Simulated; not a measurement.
The compound is Te2Os (1T sheet).

The cell holds 3 atoms: 1 Os and 2 Te. Cell: a = 3.863 Å, b = 3.863 Å, c = 30.489 Å, α = 90.0°, β = 90.0°, γ = 120.0°. Vacuum lies along c.

```xyz
3
Lattice="0.0000 2.7315 2.7315 2.7315 -2.7315 0.0000 17.6026 17.6026 -17.6026" Properties=species:S:1:pos:R:3
Os    5.5842    5.5842   -5.5842
Te    8.2655    5.5340   -5.5340
Te    5.6345    5.6345   -2.9030
```

The structure was relaxed with PBE. The structure was generated from a model, not taken from a measurement. The runs that relaxed it are not among those shown. The program's search for lower electronic states was switched off, so nothing shows that the state found is the lowest. Spin-orbit coupling is left out unless a run names it. PAW set soft_2, made with PBE.

A constrained-RPA run (non-magnetic PBE; Os t2g + anion p, bands v8 to c1, 6×6×1 mesh, medium accuracy) builds 9 functions on bands 6.5 eV wide, with 16.0 electrons in the window. The bare on-site interaction is 13.1 eV and the bare J 0.53 eV.

Q: Estimate U, U′ and J.

On the Os t2g shell, U = 3.31 eV (25 % of the bare value), U′ = 2.55 eV, J = 0.36 eV.

The parent state is non-magnetic and the interaction static (zero frequency); U depends on the window and the orbitals, so it belongs to this model alone. Spin-orbit coupling, which is strong for atoms this heavy, is left out. A window that holds the anion p bands defines a model with explicit ligands; its U belongs to that model and is not the U of DFT+U.

The run (SCF and constrained RPA, PBE, Te2Os, 3 atoms, k-mesh 6×6×1, cutoff 420 eV, screening k-mesh 6×6×1) took 5.3 min on 8 threads of Arm Neoverse V2, shared host.

[Paths, hosts, dates, memory and timing lines, banners, echoed tables and standing remarks are left out of the program output.]

[Logs are printed without paths, hosts, clocks, repeated set-up lines and the standing remarks that a program may print on its own settings, such as how far it seeks lower states.]

[Runs of the session that timed out or met a known fault of the program may be left out.]

[Hosts, paths, dates, database ids (printed as entryN), source tags and the programs' standing remarks are cut or masked in the printed files.]
